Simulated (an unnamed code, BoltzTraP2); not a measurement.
**Band extrema and thermoelectric coefficients of LaAgS2 (invented, alpha-NaFeO2 type)**

Wanted: the gap, valleys, effective masses and constant-relaxation-time transport of LaAgS2 (invented, alpha-NaFeO2 type).

Program: the unnamed code. Level of theory: DFT LDA, scalar-relativistic, plane waves, PAW. Results are calculated unless marked as measured.

Most raw output is cut from this account.

## 1. The structure

The structure is trigonal, space group R-3m (No. 166). Conventional cell: a = 4.144 Å, b = 4.144 Å, c = 20.300 Å, α = 90.00°, β = 90.00°, γ = 120.00°. Ag has 6 S at 2.93 Å nearest. La has 6 S at 2.93 Å nearest. S has 3 Ag at 2.93 Å and 3 La at 2.93 Å nearest. Farther neighbours and most contacts between anions are not listed.

## 2. A first look on a coarse mesh

A cheap first run: it tells metal from semiconductor and sets the mesh and the occupations of what follows.

input.yaml reads:

```yaml
crystal:
  lattice:
    - [2.071823, 1.196167, 6.766545]
    - [-2.071823, 1.196167, 6.766545]
    - [0.0, -2.392335, 6.766545]
  atoms:
    - { symbol: Ag, position: [1.0, 0.0, 0.0] }
    - { symbol: La, position: [0.5, 0.5, 0.5] }
    - { symbol: S, position: [0.25, 0.25, 0.25] }
    - { symbol: S, position: [0.75, 0.75, 0.75] }
kpoints:
  mp_grid: { grid: [6, 6, 6] }
hamiltonian:
  xc: lda
scf:
  occupations: { method: gaussian, width: 0.1 }
output:
  forces: true
  stress: true
  eigenvalues: true
```

The run is started by

```console
> dft run input.yaml --threads 2 --pin off --max-ram 5120MiB --backend cpu --events-out ev --progress --plain --runs-dir out
```

Wall time 1.9 s (2 threads of Intel Xeon at 2.60GHz (Ice Lake), shared host); peak memory 0.46 GiB.

Numbers from this step:

```
free energy                         : -15278.0604 eV
pressure                            : -7.345 GPa
energy per atom                     : -3819.5151 eV
volume per atom                     : 25.15 Å³
VBM k                               : -0.5, -0.5, -0.5
CBM k                               : 0, -0.5, -0.5
gap on the ground-state mesh        : 1.914 eV
direct gap on the ground-state mesh : 2.133 eV
```

Force by atom:

```
atom  x (eV/Å)  y (eV/Å)  z (eV/Å)   size
 Ag1     0.000     0.000     0.000  0.000
 La2     0.000     0.000     0.000  0.000
  S3     0.000     0.000    -0.221  0.221
  S4     0.000     0.000     0.221  0.221
```

The cell starts stretched (-7.3 GPa), and the mesh shows a gap of 1.91 eV.

## 3. Relaxation

Gaps and masses hang on the geometry, which is therefore relaxed at this level first.

input.yaml, the sections that differ from step 2:

```yaml
kpoints:
  mp_grid: { grid: [9, 9, 9] }
scf:
  occupations: { method: gaussian, width: 0.02 }
output:
  forces: true
  stress: true
  eigenvalues: true
  write_density: true
  write_potential: true
  elf: true
  volumetric_format: npy
relax:
  adjacent_minimum: "off"
  f_tol: 0.005
  max_steps: 80
  cell: { stress_tol: 0.05 }
# crystal, hamiltonian: as in step 2
```

Elapsed: 40 s, on 2 threads; peak memory 0.58 GiB.

Relaxation path:

```
step  energy less that of the first step (eV)  largest force component (eV/Å)  pressure (GPa)  volume (Å³)
   1                                   0.0000                          0.2191           -7.35       100.62
   2                                  -0.3331                          0.4390           -2.27        92.30
   3                                  -0.5304                          0.1034           -0.45        87.62
   4                                  -0.6257                          0.0405           -0.02        85.79
   5                                  -0.6446                          0.0059            0.10        84.71
   6                                  -0.6449                          0.0022           -0.03        84.73
  7*                                  -0.6440                          0.0022           -0.03        84.73
```

Relaxation steps marked * repeat the geometry before them on a plane-wave basis chosen anew for their cell, so energy and pressure can jump there.

The run keeps the 12 symmetry operations that it works with, so distortions that break them were not tested.

```
     cell as run  before  after   change
           a (Å)   7.177  6.058  -15.6 %
           b (Å)   7.177  6.058  -15.6 %
           c (Å)   7.177  6.058  -15.6 %
           α (°)   33.56  40.54  +20.8 %
           β (°)   33.56  40.54  +20.8 %
           γ (°)   33.56  40.54  +20.8 %
volume (Å³/atom)   25.15  21.18  -15.8 %
```

The atoms that moved most (Å, as changes of fractional coordinates times the final cell):

```csv
atom,dx,dy,dz,length
S3,0.000,0.000,0.077,0.077
S4,0.000,0.000,-0.077,0.077
```

Final coordinates:

```xyz
4
Lattice="2.0988 1.2117 5.5526 -2.0988 1.2117 5.5526 0.0000 -2.4235 5.5526" Properties=species:S:1:pos:R:3 pbc="T T T"
Ag    2.0988    1.2117    5.5526
La    0.0000    0.0000    8.3290
S     0.0000    0.0000    4.2414
S     0.0000    0.0000   12.4165
```

Numbers from this step:

| Quantity | Value |
| --- | --- |
| free energy | -15278.7053 eV |
| pressure | -0.02913 GPa |
| energy per atom | -3819.6763 eV |
| volume per atom | 21.18 Å³ |
| VBM k | 0.1111, 0.4444, -0.3333 |
| CBM k | 0.1111, 0.3333, 0.3333 |
| gap on the ground-state mesh | 1.926 eV |
| direct gap on the ground-state mesh | 1.986 eV |

ELF in the ac plane of the cell as run, not the conventional one, at fractional y = 0.000, with atoms of Ag within 0.2 Å of it. It is the smooth field of the valence electrons, not physical close to the nuclei.

Ten even steps from '0' (0.06) to '9' (0.81), each cell a mean:
```
98631133100000147
67641146531000024
35642137864200001
12332127987520000
11111115999852000
22211002799985200
24553200489997410
14788630048998630
02689974004799851
01479998400257763
10258999730012343
10025899962011111
10002589983112211
10000257885113443
31000024675213666
74100001244212578
97311110012211369
```
Columns run along a (6.1 Å), rows up along c (6.1 Å). Atoms in or near the plane, at fractional coordinates: Ag at (0.00, 0.00).

Electrostatic potential energy in the ac plane of the cell as run, not the conventional one, at fractional y = 0.000, with atoms of Ag within 0.2 Å of it. With pseudopotentials it is smooth inside the atoms' cores, unlike the true potential.

Values in eV, 9 rows by 16 columns, each cell a mean:
```
-24 -25 -19  -1  12  14  14  13  13  13  14  14  14  11   1 -16
  1 -10 -14  -8   6  12  13  11  11  11  12  13  14  14  13  10
 14  12  10   8  10  12  13  12   8   5   7  10  12  13  14  14
 14  14  13  12  13  14  14  14  13   8   4   5   9  12  13  14
 14  13  12  10   8   9  12  14  14  14  12  10  10  11  13  13
 14  14  13  11   8   3   4   9  13  14  14  13  12  13  13  14
 14  14  14  13  12  10   7   7  10  13  13  10   5   4   8  12
  1  10  14  14  14  13  13  12  12  13  13  11  -2 -15 -19 -13
-24 -14   3  12  14  14  14  13  13  14  14  14   9  -6 -22 -26
```
Columns run along a (6.1 Å; values clipped at the 3rd and 97th percentile), rows up along c (6.1 Å). Atoms in or near the plane, at fractional coordinates: Ag at (0.00, 0.00).

Valence density in the ac plane of the cell as run, not the conventional one, at fractional y = 0.000, with atoms of Ag within 0.2 Å of it. It is the smooth field of the valence electrons, not physical close to the nuclei.

Ten steps, logarithmic in the rise over the least value, from '0' (0 e/Å³) to '9' (18 e/Å³), each cell a mean:
```
99731000000000258
88852111100000025
46753111111000002
13443111222100000
01222111222210000
00111101123321000
00111100122322100
00122110012222100
00122211001122110
00122322100111110
00012332110011110
00001233211111110
00000122221123321
10000012221124553
42000001111124787
85200000000013689
98410000000001489
```
Columns run along a (6.1 Å), rows up along c (6.1 Å). Atoms in or near the plane, at fractional coordinates: Ag at (0.00, 0.00).

## 4. Relaxation

This relaxation starts from the cell in which the run before ended, with a plane-wave basis chosen for that cell.

input.yaml, the sections that differ from step 3:

```yaml
crystal:
  lattice:
    - [2.0987908339, 1.2117373161, 5.552648683]
    - [-2.0987908339, 1.2117373161, 5.552648683]
    - [0.0, -2.4234750426, 5.5526485935]
  atoms:
    - { symbol: Ag, position: [1.0, 0.0, 0.0] }
    - { symbol: La, position: [0.5, 0.5, 0.5] }
    - { symbol: S, position: [0.2546182379, 0.2546182379, 0.2546182379] }
    - { symbol: S, position: [0.7453817621, 0.7453817621, 0.7453817621] }
output:
  forces: true
  stress: true
  eigenvalues: true
# kpoints, hamiltonian, scf, relax: as in step 3
```

Elapsed: 8.4 s, on 2 threads; peak memory 0.54 GiB; 16 s of CPU time.

Little changed from the start: no atom moved by 0.005 Å and no cell edge by 0.1 %.

Numbers from this step:

- pressure: -0.02912 GPa

## 5. Tight relaxation

The runs that follow take small differences, which need a base closer to rest than an ordinary relaxation gives.

input.yaml reads:

```yaml
crystal:
  lattice:
    - [2.0987908339, 1.2117373162, 5.552648683]
    - [-2.0987908339, 1.2117373162, 5.552648683]
    - [0.0, -2.4234750426, 5.5526485935]
  atoms:
    - { symbol: Ag, position: [1.0, 0.0, 0.0] }
    - { symbol: La, position: [0.5, 0.5, 0.5] }
    - { symbol: S, position: [0.2546182379, 0.2546182379, 0.2546182379] }
    - { symbol: S, position: [0.7453817621, 0.7453817621, 0.7453817621] }
kpoints:
  mp_grid: { grid: [9, 9, 9] }
hamiltonian:
  xc: lda
scf:
  occupations: { method: fixed }
output:
  forces: true
  stress: true
  eigenvalues: true
relax:
  adjacent_minimum: "off"
  f_tol: 0.001
  max_steps: 60
  cell: { stress_tol: 0.01 }
```

It took 15 s on 2 threads; peak memory 0.52 GiB.

Little changed from the start: no atom moved by 0.005 Å and no cell edge by 0.1 %.

This step gave:

```yaml
pressure: -0.001166 GPa
volume_per_atom: 21.17 Å³
gap_on_the_ground_state_mesh: 1.924 eV
direct_gap_on_the_ground_state_mesh: 1.984 eV
```

## 6. Band mesh and path

A mesh of 18×18×18 points at fixed density shows where the extrema lie and feeds the interpolation.

input.yaml reads:

```yaml
crystal:
  lattice:
    - [2.0988074848, 1.2117469297, 5.5497655187]
    - [-2.0988074848, 1.2117469297, 5.5497655187]
    - [0.0, -2.4234942693, 5.5497654291]
  atoms:
    - { symbol: Ag, position: [1.0, 0.0, 0.0] }
    - { symbol: La, position: [0.5, 0.5, 0.5] }
    - { symbol: S, position: [0.2546520149, 0.2546520149, 0.2546520149] }
    - { symbol: S, position: [0.7453479851, 0.7453479851, 0.7453479851] }
kpoints:
  mp_grid: { grid: [9, 9, 9] }
  band_path:
    path:
      - [[0.0, 0.0, 0.0], [0.5, 0.5, 0.5], [0.80155117, 0.19844883, 0.5]]
      - [[0.5, -0.19844883, 0.19844883], [0.5, 0.0, 0.0], [0.0, 0.0, 0.0], [0.34922441, -0.34922441, 0.0]]
      - [[0.65077559, 0.0, 0.34922441], [0.5, 0.0, 0.5], [0.0, 0.0, 0.0]]
    npoints: 8
hamiltonian:
  xc: lda
scf:
  occupations: { method: gaussian, width: 0.01 }
  n_extra_bands: 10
output:
  eigenvalues: true
  boltztrap: { nscf_kmesh: [18, 18, 18] }
checkpoint:
  read: start.run
  write: ck
  compress: false
  write_wavefunctions: false
  write_every: 100000
```

Wall time 17 s (2 threads); peak memory 0.93 GiB; 34 s of CPU time.

Electronic bands along the path, in eV, zero at the Fermi level of the run; v1 is the highest filled band, c1 the lowest empty one:

```
     point     v4     v3     v2     v1    c1    c2    c3    c4
         Γ  -2.43  -2.31  -2.31  -1.57  1.44  1.76  1.99  1.99
   halfway  -3.30  -2.33  -1.49  -1.49  1.56  1.78  1.78  2.01
         T  -3.46  -3.33  -1.09  -1.09  1.28  1.54  1.54  1.93
   halfway  -2.70  -2.67  -2.05  -1.34  1.36  1.60  1.99  2.00
        H2  -3.39  -3.21  -1.45  -0.98  1.39  1.63  1.95  2.09
jump to H0  -3.39  -3.21  -1.45  -0.98  1.39  1.63  1.95  2.09
   halfway  -3.54  -2.93  -1.67  -1.42  1.67  1.77  1.86  2.13
         L  -4.03  -3.66  -1.26  -1.06  1.59  1.82  2.04  2.14
   halfway  -3.11  -2.87  -1.59  -1.45  1.21  1.72  1.89  2.25
         Γ  -2.43  -2.31  -2.31  -1.57  1.44  1.76  1.99  1.99
   halfway  -3.27  -2.59  -1.96  -1.29  1.39  1.62  2.08  2.10
        S0  -3.37  -3.22  -1.59  -1.04  1.44  1.71  1.84  2.13
jump to S2  -3.37  -3.22  -1.59  -1.04  1.44  1.71  1.84  2.13
   halfway  -3.35  -3.00  -1.42  -1.19  1.23  1.74  1.92  2.12
         F  -3.16  -2.23  -1.97  -1.47  1.12  1.82  1.97  2.09
   halfway  -3.28  -3.17  -1.17  -0.97  0.96  1.89  2.04  2.16
         Γ  -2.43  -2.31  -2.31  -1.57  1.44  1.76  1.99  1.99
```

The path shows an indirect gap of 1.87 eV (valence top between T and H2, conduction bottom between F and Γ). The least direct gap is 1.94 eV.

## 7. Locating the extrema

An extremum need not lie on a mesh point. Small steps around each candidate give slope and curvature, and a Newton step moves towards the true extremum.

input.yaml, the sections that differ from step 6:

```yaml
kpoints:
  mp_grid: { grid: [9, 9, 9] }
output:
  eigenvalues: true
  eigenstates:
    kpoints:
      - [0.055555556, 0.277777778, 0.277777778]
      - [0.071970892, 0.261362441, 0.277777778]
      - [0.065032954, 0.287255176, 0.258822978]
      - [0.098961762, 0.321183984, 0.321183983]
      - [0.073864484, 0.272871914, 0.264374711]
      - [0.060461419, 0.259468849, 0.291180845]
      - [0.097855774, 0.296863204, 0.3084706]
      - [0.036470129, 0.235477559, 0.247084956]
      [... 68 more points cut here ...]
# crystal, hamiltonian, scf, checkpoint: as in step 6
```

Elapsed: 4.7 s, on 2 threads; peak memory 0.53 GiB; 9.1 s of CPU time.

## 8. Locating the extrema

input.yaml, the sections that differ from step 7:

```yaml
output:
  eigenvalues: true
  eigenstates:
    kpoints:
      - [0.055553051, 0.303029803, 0.303029803]
      - [0.06102483, 0.297558024, 0.303029803]
      - [0.058712184, 0.306188936, 0.296711536]
      - [0.070021786, 0.317498538, 0.317498538]
      - [0.061656027, 0.301394515, 0.298562114]
      - [0.057188339, 0.296926827, 0.307497492]
      - [0.069653124, 0.309391612, 0.313260744]
      - [0.049191242, 0.28892973, 0.292798862]
      [... 68 more points cut here ...]
# crystal, kpoints, hamiltonian, scf, checkpoint: as in step 7
```

The job ended after 4.8 s (2 threads; peak memory 0.53 GiB).

## 9. Effective masses

Central differences along 13 directions give the curvature at each extremum. Two step lengths are used, which the caption names.

input.yaml, the sections that differ from step 8:

```yaml
output:
  eigenvalues: true
  eigenstates:
    kpoints:
      - [0.052825514, 0.302349188, 0.302349188]
      - [0.055497799, 0.299676903, 0.302349188]
      - [0.054368358, 0.303892032, 0.299263499]
      - [0.059891695, 0.309415369, 0.309415369]
      - [0.05580606, 0.301550553, 0.300167276]
      - [0.053624149, 0.299368642, 0.304531099]
      - [0.059711649, 0.305456142, 0.307345732]
      - [0.04971856, 0.295463053, 0.297352644]
      [... 257 more points cut here ...]
# crystal, kpoints, hamiltonian, scf, checkpoint: as in step 8
```

Elapsed: 9 s, on 2 threads; peak memory 0.64 GiB; 18 s of CPU time.

This step gave:

```yaml
gap: 1.853 eV
least_direct_gap_at_the_extrema: 1.926 eV
```

Principal masses from central differences at 0.008 and 0.03 1/Å; none where several bands meet, where no mass tensor could be fitted or where the gap at the point is too small for a parabola. Band extrema:

```csv
band,point,k1,k2,k3,valleys in the zone,degeneracy,E - E_VBM (eV),direct gap there (eV),m1 (m_e),m2 (m_e),m3 (m_e),DOS mass of one valley (m_e),conductivity mass (m_e),non-parabolicity (1/eV)
conduction,"(0.05,0.3,0.3)",0.0528,0.3023,0.3023,6,1,1.853,1.944,0.343,0.846,1.24,0.711,0.612,-
conduction,"(0.22,0.22,0.44)",0.2162,0.2162,0.435,6,1,2.05,3.125,0.437,0.452,1.02,0.586,0.547,-
conduction,T,-0.5,-0.5,-0.5,1,1,2.18,2.367,0.509,0.509,0.699,0.566,0.56,-
valence,"(-0.76,-0.5,-0.24)",0.2427,-0.5,-0.2427,6,1,0,2.22,0.224,0.9,1.37,0.651,0.476,-
valence,"(0.02,0.28,0.28)",0.0154,0.2805,0.2805,6,1,-0.0678,1.926,0.284,1.39,1.52,0.842,0.612,-
```

Cartesian directions of the cell. Directional masses, by row:

```
      band               point  branch from the edge  offset from the edge (eV)  m along 100 (m_e)  m along 010 (m_e)  m along 001 (m_e)  m along 110 (m_e)  m along 101 (m_e)  m along 011 (m_e)  m along 111 (m_e)
conduction      (0.05,0.3,0.3)                     1                          0              0.668              0.409               1.04              0.863              0.933              0.623               1.08
conduction    (0.22,0.22,0.44)                     1                          0              0.452              0.439               1.02              0.445              0.628              0.587              0.533
conduction                   T                     1                          0              0.509              0.509                0.7              0.509              0.589              0.589               0.56
   valence  (-0.76,-0.5,-0.24)                     1                          0               0.36              0.598              0.538              0.791               1.19              0.382              0.971
   valence    (0.02,0.28,0.28)                     1                          0              0.524              0.892               0.53              0.454               0.32              0.454              0.296
```

The refined gap is 1.853 eV, 71 meV under the value on the ground-state mesh, which misses an extremum. Spin–orbit coupling is left out, and with these heavy atoms it can move the edges and change the masses.

(Continued in part 2 of 3.)

[Launcher and loader lines and one remark on files are left out of these logs.]

[Logs are printed without paths, hosts, clocks, repeated set-up lines and the standing remarks that a program may print on its own settings, such as how far it seeks lower states.]

[Hosts, paths, dates, database ids (printed as entryN), source tags and the programs' standing remarks are cut or masked in the printed files.]
